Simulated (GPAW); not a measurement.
# Settings that the conductance of an In chain with a Cl atom on top of one atom needs

How do the numerical settings move the conductance of an In chain with a Cl atom on top of one atom?

Program: GPAW 26.7.0. Level of theory: GPAW LCAO, PAW setups; Landauer transmission from Green's functions with principal layers (ASE), zero bias. Results are calculated unless marked as measured.

**1. Starting point**

The cell holds 12 atoms: 11 In and 1 Cl. Its edges and angles: a = 9.000 Å, b = 9.000 Å, c = 32.450 Å, α = 90.0°, β = 90.0°, γ = 90.0°. Regions: left lead, 5 atoms (5 In); channel, 2 atoms (1 In and 1 Cl); right lead, 5 atoms (5 In). Vacuum lies along a and b. The structure is stacked along c, and the current runs across the ab planes.

As a file:

```cif
data_structure
_symmetry_space_group_name_H-M 'P 1'
_symmetry_Int_Tables_number 1
_cell_length_a 9.0000
_cell_length_b 9.0000
_cell_length_c 32.4500
_cell_angle_alpha 90.000
_cell_angle_beta 90.000
_cell_angle_gamma 90.000
_cell_volume 2628.45
loop_
_atom_site_label
_atom_site_type_symbol
_atom_site_fract_x
_atom_site_fract_y
_atom_site_fract_z
_atom_site_occupancy
In1 In 0.50000 0.50000 0.04545 1
In2 In 0.50000 0.50000 0.13636 1
In3 In 0.50000 0.50000 0.22727 1
In4 In 0.50000 0.50000 0.31818 1
In5 In 0.50000 0.50000 0.40909 1
In6 In 0.50000 0.50000 0.50000 1
Cl7 Cl 0.74676 0.50000 0.50000 1
In8 In 0.50000 0.50000 0.59091 1
In9 In 0.50000 0.50000 0.68182 1
In10 In 0.50000 0.50000 0.77273 1
In11 In 0.50000 0.50000 0.86364 1
In12 In 0.50000 0.50000 0.95455 1
```

**2. Base settings**

All settings start at ordinary values; they are then varied in turn, with meshes following the cell where its length changes.

File run.py:

```python
import json
import numpy as np
from ase import Atoms
from ase.transport.calculators import TransportCalculator
from gpaw import GPAW, FermiDirac
from gpaw.lcao.tools import get_lcao_hamiltonian
from scipy.linalg import eigh

# The junction with lead layers at both ends, along the third cell vector
device = Atoms(
    ['In', 'In', 'In', 'In', 'In', 'In', 'Cl', 'In', 'In', 'In', 'In', 'In'],
    positions=[
        [4.50000, 4.50000, 1.47500],
        [4.50000, 4.50000, 4.42500],
        [4.50000, 4.50000, 7.37500],
        [4.50000, 4.50000, 10.32500],
        [4.50000, 4.50000, 13.27500],
        [4.50000, 4.50000, 16.22500],
        [6.72080, 4.50000, 16.22500],
        [4.50000, 4.50000, 19.17500],
        [4.50000, 4.50000, 22.12500],
        [4.50000, 4.50000, 25.07500],
        [4.50000, 4.50000, 28.02500],
        [4.50000, 4.50000, 30.97500]],
    cell=[[9.0, 0.0, 0.0], [0.0, 9.0, 0.0], [0.0, 0.0, 32.45]],
    pbc=True)

# One principal layer of the lead: the first 3 atoms of the device
lead = Atoms(
    ['In', 'In', 'In'],
    positions=[
        [4.50000, 4.50000, 1.47500],
        [4.50000, 4.50000, 4.42500],
        [4.50000, 4.50000, 7.37500]],
    cell=[[9.0, 0.0, 0.0], [0.0, 9.0, 0.0], [0.0, 0.0, 8.85]],
    pbc=True)

settings = dict(mode='lcao', basis='szp(dzp)', xc='LDA', h=0.2,
                occupations=FermiDirac(0.1), maxiter=250,
                mixer=dict(beta=0.1, nmaxold=8, weight=100.0),
                convergence=dict(density=0.0001))
energies = np.arange(-3, 3 + 1e-9, 0.075)
eta = 0.0001
n1, n2 = 1, 1
# k and -k transmit alike, so half of the mesh across the current serves
mesh = [(i, j) for i in range(n1) for j in range(n2) if (i, j) <= (-i % n1, -j % n2)]
weights = np.array([1 if (i, j) == (-i % n1, -j % n2) else 2 for i, j in mesh]) / (n1 * n2)

# [... helper functions left out ...]
fermi_lead = ground_state(lead, (1, 1, 13), 'lead.txt')
fermi_device = ground_state(device, (1, 1, 3), 'device.txt')
# [... loop over the mesh left out, but for ...]
        # Shift the lead onto the potential of the device's first layer
        shift = ((H[:, 0, 0] - H0[:, 0, 0]) / S0[0, 0]).real.mean()
# [...]
kT = 8.617333e-5 * 300
bias = [0.1, 0.2, 0.5, 1.0, 1.5, 2.0]
# [... integrals and printing left out ...]
```

Command:

```sh
$ OMP_NUM_THREADS=1 OPENBLAS_NUM_THREADS=2 python run.py
```

The log of the run:

```text
basis functions: device 163, principal layer 42
Fermi level: lead -2.6432 eV, device -2.5656 eV; lead shifted by -0.0003 eV
largest coupling past the next layer 1.87e-06 eV, largest misfit of the first layer 0.030 eV
  E-E_F (eV)   T (one spin)  [channel counts left out]
    -3.000    5.3871e-01
    -2.925    4.7114e-01
    -2.850    4.2274e-01
    -2.775    3.8800e-01
    -2.700    3.6143e-01
    -2.625    3.3792e-01
    -2.550    3.1243e-01
    -2.475    2.7919e-01
    -2.400    2.3031e-01
    -2.325    1.5275e-01
    -2.250    2.0349e-02
    -2.175    3.9415e-08
    -2.100    3.0758e-08
    -2.025    1.2674e-07
    -1.950    1.4802e-07
    -1.875    1.2173e-08
[...]
2.475    2.0587e+00
     2.550    2.0608e+00
     2.625    2.0617e+00
     2.700    2.0613e+00
     2.775    2.0595e+00
     2.850    2.0564e+00
     2.925    2.0518e+00
     3.000    2.0455e+00
conductance at 300 K: 1.6023 G0 a cell; thermopower -4.159 uV/K
current from the zero-bias T(E) at 0.1 V: 12.352 uA
current from the zero-bias T(E) at 0.2 V: 24.321 uA
current from the zero-bias T(E) at 0.5 V: 56.382 uA
current from the zero-bias T(E) at 1.0 V: 106.37 uA
current from the zero-bias T(E) at 1.5 V: 157.55 uA
current from the zero-bias T(E) at 2.0 V: 210.36 uA
```

Elapsed: 25 s, on 2 threads of Arm Neoverse V2, shared host; peak memory 1.1 GiB.

This step gave:

```yaml
conductance: 1.602 G₀
largest_coupling_past_the_next_principal_layer: 1.87e-6 eV
largest_misfit_of_the_first_principal_layer: 0.02956 eV
shift_that_aligns_the_lead: -3.31e-4 eV
basis_functions_of_the_junction: 163
basis_functions_of_a_principal_layer: 42
transmission_at_the_fermi_level_one_spin: 1.629
```

One spin. The transmission, zone mean by energy, zero at the Fermi level:

| energy (eV) | transmission, zone mean |
| --- | --- |
| -3.0000 | 0.539 |
| -2.7750 | 0.388 |
| -2.4750 | 0.279 |
| -2.2500 | 0.0203 |
| -2.0250 | 1.3e-7 |
| -1.7250 | 2.7e-9 |
| -1.5000 | 3.4e-9 |
| -1.2750 | 3.8e-7 |
| -0.9750 | 0.940 |
| -0.7500 | 0.975 |
| -0.5250 | 0.984 |
| -0.2250 | 0.986 |
| 0.0000 | 1.63 |
| 0.2250 | 1.59 |
| 0.5250 | 1.62 |
| 0.7500 | 1.72 |
| 0.9750 | 1.81 |
| 1.2750 | 1.90 |
| 1.5000 | 1.95 |
| 1.7250 | 1.98 |
| 2.0250 | 2.02 |
| 2.2500 | 2.05 |
| 2.4750 | 2.06 |
| 2.7750 | 2.06 |
| 3.0000 | 2.05 |

Not self-consistent under bias; the bias window is split evenly. The current through one cell, from the zero-bias transmission by bias:

| bias (V) | current through one cell, from the zero-bias transmission (μA) |
| --- | --- |
| 0.100 | 12.4 |
| 0.200 | 24.3 |
| 0.500 | 56.4 |
| 1.000 | 106 |
| 1.500 | 158 |
| 2.000 | 210 |

Couplings past the next layer reach 1.9e-6 eV, small enough to drop; the matrix elements of the cell's first layer differ from the bulk lead's by up to 0.030 eV. That layer keeps its own values in the calculation, and only beyond it is the lead taken as perfect. The Fermi levels of lead and junction count from different zeros of potential, one for each periodic cell; with both set to zero, the small remaining shift is what aligns them. By hand: G = 1.602 × 77.48 μS = 124 μS, a resistance of 8.05 kΩ; at 0.1 V a linear junction would pass 12.4 μA, and the integral over the bias window gives 12.4 μA.

**3. Lead periods between scatterer and principal layer, 8 atoms: buffer = 0**

Lead periods next to the scatterer let its potential die away before the semi-infinite lead is joined.

System of this step: In chain with a Cl atom on top of one atom. The cell holds 8 atoms: 7 In and 1 Cl. Cell: a = 9.000 Å, b = 9.000 Å, c = 20.650 Å, α = 90.0°, β = 90.0°, γ = 90.0°. Regions: left lead, 3 atoms (3 In); channel, 2 atoms (1 In and 1 Cl); right lead, 3 atoms (3 In). Vacuum lies along a and b. The structure is stacked along c, and the current runs across the ab planes.

Changes to run.py since step 2:

```diff
@@ -10,3 +10,3 @@
 device = Atoms(
-    ['In', 'In', 'In', 'In', 'In', 'In', 'Cl', 'In', 'In', 'In', 'In', 'In'],
+    ['In', 'In', 'In', 'In', 'Cl', 'In', 'In', 'In'],
     positions=[
@@ -16,11 +16,7 @@
         [4.50000, 4.50000, 10.32500],
+        [6.72080, 4.50000, 10.32500],
         [4.50000, 4.50000, 13.27500],
         [4.50000, 4.50000, 16.22500],
-        [6.72080, 4.50000, 16.22500],
-        [4.50000, 4.50000, 19.17500],
-        [4.50000, 4.50000, 22.12500],
-        [4.50000, 4.50000, 25.07500],
-        [4.50000, 4.50000, 28.02500],
-        [4.50000, 4.50000, 30.97500]],
-    cell=[[9.0, 0.0, 0.0], [0.0, 9.0, 0.0], [0.0, 0.0, 32.45]],
+        [4.50000, 4.50000, 19.17500]],
+    cell=[[9.0, 0.0, 0.0], [0.0, 9.0, 0.0], [0.0, 0.0, 20.65]],
     pbc=True)
@@ -50,3 +46,3 @@
 fermi_lead = ground_state(lead, (1, 1, 13), 'lead.txt')
-fermi_device = ground_state(device, (1, 1, 3), 'device.txt')
+fermi_device = ground_state(device, (1, 1, 4), 'device.txt')
 # [... loop over the mesh left out, but for ...]
```

The log of the run:

```text
basis functions: device 107, principal layer 42
Fermi level: lead -2.6432 eV, device -2.5188 eV; lead shifted by 0.0312 eV
largest coupling past the next layer 1.87e-06 eV, largest misfit of the first layer 0.306 eV
  E-E_F (eV)   T (one spin)  [channel counts left out]
    -3.000    5.2172e-01
    -2.925    4.5368e-01
    -2.850    4.0607e-01
    -2.775    3.7318e-01
    -2.700    3.4954e-01
    -2.625    3.3027e-01
    -2.550    3.1072e-01
    -2.475    2.8581e-01
    -2.400    2.4886e-01
    -2.325    1.8927e-01
    -2.250    8.6650e-02
    -2.175    1.4167e-07
    -2.100    8.0123e-08
    -2.025    2.4153e-07
    -1.950    1.3732e-06
    -1.875    5.3937e-08
[...]
2.475    2.0508e+00
     2.550    2.0513e+00
     2.625    2.0514e+00
     2.700    2.0509e+00
     2.775    2.0498e+00
     2.850    2.0481e+00
     2.925    2.0455e+00
     3.000    2.0418e+00
conductance at 300 K: 1.5775 G0 a cell; thermopower -0.8055 uV/K
current from the zero-bias T(E) at 0.1 V: 12.174 uA
current from the zero-bias T(E) at 0.2 V: 23.915 uA
current from the zero-bias T(E) at 0.5 V: 54.781 uA
current from the zero-bias T(E) at 1.0 V: 103.45 uA
current from the zero-bias T(E) at 1.5 V: 154.99 uA
current from the zero-bias T(E) at 2.0 V: 207.77 uA
```

Wall time 17 s (2 threads); peak memory 0.78 GiB.

Numbers from this step:

* conductance: 1.578 G₀
* largest misfit of the first principal layer: 0.3061 eV
* shift that aligns the lead: 0.03125 eV
* basis functions of the junction: 107
* transmission at the Fermi level (one spin): 1.579

One spin. Table of transmission, zone mean by energy, zero at the Fermi level:

| energy (eV) | transmission, zone mean |
| --- | --- |
| -3.0000 | 0.522 |
| -2.7750 | 0.373 |
| -2.4750 | 0.286 |
| -2.2500 | 0.0867 |
| -2.0250 | 2.4e-7 |
| -1.7250 | 9.7e-9 |
| -1.5000 | 8.6e-9 |
| -1.2750 | 1.5e-7 |
| -0.9750 | 0.953 |
| -0.7500 | 0.981 |
| -0.5250 | 0.988 |
| -0.2250 | 0.987 |
| -0.0750 | 1.65 |
| 0.0000 | 1.58 |
| 0.2250 | 1.57 |
| 0.5250 | 1.65 |
| 0.7500 | 1.72 |
| 0.9750 | 1.79 |
| 1.2750 | 1.89 |
| 1.5000 | 1.95 |
| 1.7250 | 1.99 |
| 2.0250 | 2.03 |
| 2.2500 | 2.04 |
| 2.4750 | 2.05 |
| 2.7750 | 2.05 |
| 3.0000 | 2.04 |

Not self-consistent under bias; the bias window is split evenly. Current through one cell, from the zero-bias transmission against bias:

| bias (V) | current through one cell, from the zero-bias transmission (μA) |
| --- | --- |
| 0.100 | 12.2 |
| 0.200 | 23.9 |
| 0.500 | 54.8 |
| 1.000 | 103 |
| 1.500 | 155 |
| 2.000 | 208 |

The conductance, 1.58 G₀, lies 1.5 % below that of the base run. Couplings past the next layer reach 1.9e-6 eV, small enough to drop; the matrix elements of the cell's first layer differ from the bulk lead's by up to 0.31 eV. That layer keeps its own values in the calculation, and only beyond it is the lead taken as perfect.

**4. Varying the lead periods between scatterer and principal layer, 10 atoms: buffer = 1**

System of this step: In chain with a Cl atom on top of one atom. The cell holds 10 atoms: 9 In and 1 Cl. Its edges and angles: a = 9.000 Å, b = 9.000 Å, c = 26.550 Å, α = 90.0°, β = 90.0°, γ = 90.0°. Regions: left lead, 4 atoms (4 In); channel, 2 atoms (1 In and 1 Cl); right lead, 4 atoms (4 In). Vacuum lies along a and b. The structure is stacked along c, and the current runs across the ab planes.

Changes to run.py since step 3:

```diff
@@ -10,3 +10,3 @@
 device = Atoms(
-    ['In', 'In', 'In', 'In', 'Cl', 'In', 'In', 'In'],
+    ['In', 'In', 'In', 'In', 'In', 'Cl', 'In', 'In', 'In', 'In'],
     positions=[
@@ -16,7 +16,9 @@
         [4.50000, 4.50000, 10.32500],
-        [6.72080, 4.50000, 10.32500],
         [4.50000, 4.50000, 13.27500],
+        [6.72080, 4.50000, 13.27500],
         [4.50000, 4.50000, 16.22500],
-        [4.50000, 4.50000, 19.17500]],
-    cell=[[9.0, 0.0, 0.0], [0.0, 9.0, 0.0], [0.0, 0.0, 20.65]],
+        [4.50000, 4.50000, 19.17500],
+        [4.50000, 4.50000, 22.12500],
+        [4.50000, 4.50000, 25.07500]],
+    cell=[[9.0, 0.0, 0.0], [0.0, 9.0, 0.0], [0.0, 0.0, 26.55]],
     pbc=True)
@@ -46,3 +48,3 @@
 fermi_lead = ground_state(lead, (1, 1, 13), 'lead.txt')
-fermi_device = ground_state(device, (1, 1, 4), 'device.txt')
+fermi_device = ground_state(device, (1, 1, 3), 'device.txt')
 # [... loop over the mesh left out, but for ...]
```

The log of the run:

```text
basis functions: device 135, principal layer 42
Fermi level: lead -2.6432 eV, device -2.5494 eV; lead shifted by -0.0079 eV
largest coupling past the next layer 1.87e-06 eV, largest misfit of the first layer 0.042 eV
  E-E_F (eV)   T (one spin)  [channel counts left out]
    -3.000    5.4758e-01
    -2.925    4.7811e-01
    -2.850    4.2805e-01
    -2.775    3.9193e-01
    -2.700    3.6415e-01
    -2.625    3.3946e-01
    -2.550    3.1257e-01
    -2.475    2.7743e-01
    -2.400    2.2567e-01
    -2.325    1.4329e-01
    -2.250    2.0512e-03
    -2.175    4.8711e-08
    -2.100    4.8051e-08
    -2.025    2.5389e-07
    -1.950    2.0088e-07
    -1.875    2.0400e-08
[...]
2.475    2.0593e+00
     2.550    2.0617e+00
     2.625    2.0627e+00
     2.700    2.0625e+00
     2.775    2.0609e+00
     2.850    2.0578e+00
     2.925    2.0532e+00
     3.000    2.0468e+00
conductance at 300 K: 1.6195 G0 a cell; thermopower -4.149 uV/K
current from the zero-bias T(E) at 0.1 V: 12.475 uA
current from the zero-bias T(E) at 0.2 V: 24.516 uA
current from the zero-bias T(E) at 0.5 V: 56.545 uA
current from the zero-bias T(E) at 1.0 V: 106.49 uA
current from the zero-bias T(E) at 1.5 V: 157.69 uA
current from the zero-bias T(E) at 2.0 V: 210.48 uA
```

Elapsed: 22 s, on 2 threads; peak memory 0.93 GiB.

This step gave:

```yaml
conductance: 1.619 G₀
largest_misfit_of_the_first_principal_layer: 0.04190 eV
shift_that_aligns_the_lead: -0.007915 eV
basis_functions_of_the_junction: 135
transmission_at_the_fermi_level_one_spin: 1.652
```

One spin. Transmission, zone mean against energy, zero at the Fermi level:

| energy (eV) | transmission, zone mean |
| --- | --- |
| -3.00 | 0.548 |
| -2.85 | 0.428 |
| -2.70 | 0.364 |
| -2.55 | 0.313 |
| -2.33 | 0.143 |
| -2.17 | 4.9e-8 |
| -2.02 | 2.5e-7 |
| -1.88 | 2.0e-8 |
| -1.73 | 4.8e-9 |
| -1.57 | 4.4e-9 |
| -1.35 | 3.6e-8 |
| -1.20 | 0.653 |
| -1.05 | 0.907 |
| -0.90 | 0.957 |
| -0.75 | 0.974 |
| -0.60 | 0.982 |
| -0.38 | 0.986 |
| -0.23 | 0.985 |
| -0.07 | 1.55 |
| 0.00 | 1.65 |
| 0.07 | 1.64 |
| 0.23 | 1.59 |
| 0.38 | 1.58 |
| 0.60 | 1.65 |
| 0.75 | 1.72 |
| 0.90 | 1.78 |
| 1.05 | 1.84 |
| 1.20 | 1.88 |
| 1.35 | 1.92 |
| 1.57 | 1.96 |
| 1.73 | 1.98 |
| 1.88 | 2.00 |
| 2.02 | 2.02 |
| 2.17 | 2.04 |
| 2.33 | 2.05 |
| 2.55 | 2.06 |
| 2.70 | 2.06 |
| 2.85 | 2.06 |
| 3.00 | 2.05 |

Not self-consistent under bias; the bias window is split evenly. Current through one cell, from the zero-bias transmission against bias:

| bias (V) | current through one cell, from the zero-bias transmission (μA) |
| --- | --- |
| 0.100 | 12.5 |
| 0.200 | 24.5 |
| 0.500 | 56.5 |
| 1.000 | 106 |
| 1.500 | 158 |
| 2.000 | 210 |

The conductance, 1.62 G₀, lies 1.1 % above that of the base run. Couplings past the next layer reach 1.9e-6 eV, small enough to drop; the matrix elements of the cell's first layer differ from the bulk lead's by up to 0.042 eV. That layer keeps its own values in the calculation, and only beyond it is the lead taken as perfect.

**5. Varying the lead periods between scatterer and principal layer, 16 atoms: buffer = 4**

System of this step: In chain with a Cl atom on top of one atom. The cell holds 16 atoms: 15 In and 1 Cl. Its edges and angles: a = 9.000 Å, b = 9.000 Å, c = 44.250 Å, α = 90.0°, β = 90.0°, γ = 90.0°. Regions: left lead, 7 atoms (7 In); channel, 2 atoms (1 In and 1 Cl); right lead, 7 atoms (7 In). Vacuum lies along a and b. The structure is stacked along c, and the current runs across the ab planes.

Changes to run.py since step 4:

```diff
@@ -10,3 +10,3 @@
 device = Atoms(
-    ['In', 'In', 'In', 'In', 'In', 'Cl', 'In', 'In', 'In', 'In'],
+    ['In', 'In', 'In', 'In', 'In', 'In', 'In', 'In', 'Cl', 'In', 'In', 'In', 'In', 'In', 'In', 'In'],
     positions=[
@@ -17,3 +17,2 @@
         [4.50000, 4.50000, 13.27500],
-        [6.72080, 4.50000, 13.27500],
         [4.50000, 4.50000, 16.22500],
@@ -21,4 +20,11 @@
         [4.50000, 4.50000, 22.12500],
-        [4.50000, 4.50000, 25.07500]],
-    cell=[[9.0, 0.0, 0.0], [0.0, 9.0, 0.0], [0.0, 0.0, 26.55]],
+        [6.72080, 4.50000, 22.12500],
+        [4.50000, 4.50000, 25.07500],
+        [4.50000, 4.50000, 28.02500],
+        [4.50000, 4.50000, 30.97500],
+        [4.50000, 4.50000, 33.92500],
+        [4.50000, 4.50000, 36.87500],
+        [4.50000, 4.50000, 39.82500],
+        [4.50000, 4.50000, 42.77500]],
+    cell=[[9.0, 0.0, 0.0], [0.0, 9.0, 0.0], [0.0, 0.0, 44.25]],
     pbc=True)
@@ -48,3 +54,3 @@
 fermi_lead = ground_state(lead, (1, 1, 13), 'lead.txt')
-fermi_device = ground_state(device, (1, 1, 3), 'device.txt')
+fermi_device = ground_state(device, (1, 1, 2), 'device.txt')
 # [... loop over the mesh left out, but for ...]
```

The log of the run:

```text
basis functions: device 219, principal layer 42
Fermi level: lead -2.6432 eV, device -2.5802 eV; lead shifted by 0.0122 eV
largest coupling past the next layer 1.87e-06 eV, largest misfit of the first layer 0.010 eV
  E-E_F (eV)   T (one spin)  [channel counts left out]
    -3.000    5.5181e-01
    -2.925    4.7851e-01
    -2.850    4.2545e-01
[...]
2.925    2.0513e+00
     3.000    2.0448e+00
conductance at 300 K: 1.5919 G0 a cell; thermopower -4.14 uV/K
current from the zero-bias T(E) at 0.1 V: 12.264 uA
current from the zero-bias T(E) at 0.2 V: 24.17 uA
current from the zero-bias T(E) at 0.5 V: 56.432 uA
current from the zero-bias T(E) at 1.0 V: 106.12 uA
current from the zero-bias T(E) at 1.5 V: 157.06 uA
current from the zero-bias T(E) at 2.0 V: 209.59 uA
```

Run time: 40 s. Hardware: 2 threads; peak memory 1.4 GiB.

One spin. Transmission, zone mean against energy, zero at the Fermi level:

energy (eV), transmission, zone mean and a bar:
```
  -3.0000       0.55 ########
  -2.7750       0.39 ######
  -2.4750       0.28 ####
  -2.2500       0.05 #
  -2.0250       0.00 
  -1.7250       0.00 
  -1.5000       0.00 
  -1.2750       0.00 
  -0.9750       0.93 ##############
  -0.7500       0.97 ##############
  -0.5250       0.98 ##############
  -0.2250       0.99 ##############
   0.0000       1.63 ########################
   0.2250       1.58 #######################
   0.5250       1.60 #######################
   0.7500       1.71 #########################
   0.9750       1.80 ##########################
   1.2750       1.89 ############################
   1.5000       1.94 ############################
   1.7250       1.97 #############################
   2.0250       2.02 #############################
   2.2500       2.04 ##############################
   2.4750       2.05 ##############################
   2.7750       2.06 ##############################
   3.0000       2.04 ##############################
```

The conductance, 1.59 G₀, lies 0.6 % below that of the base run. Couplings past the next layer reach 1.9e-6 eV, small enough to drop; the matrix elements of the cell's first layer differ from the bulk lead's by up to 0.010 eV. That layer keeps its own values in the calculation, and only beyond it is the lead taken as perfect.

(Continued in part 2 of 4.)

[Logs are printed without paths, hosts, clocks, repeated set-up lines and the standing remarks that a program may print on its own settings, such as how far it seeks lower states.]

[Hosts, paths, dates, database ids (printed as entryN), source tags and the programs' standing remarks are cut or masked in the printed files.]
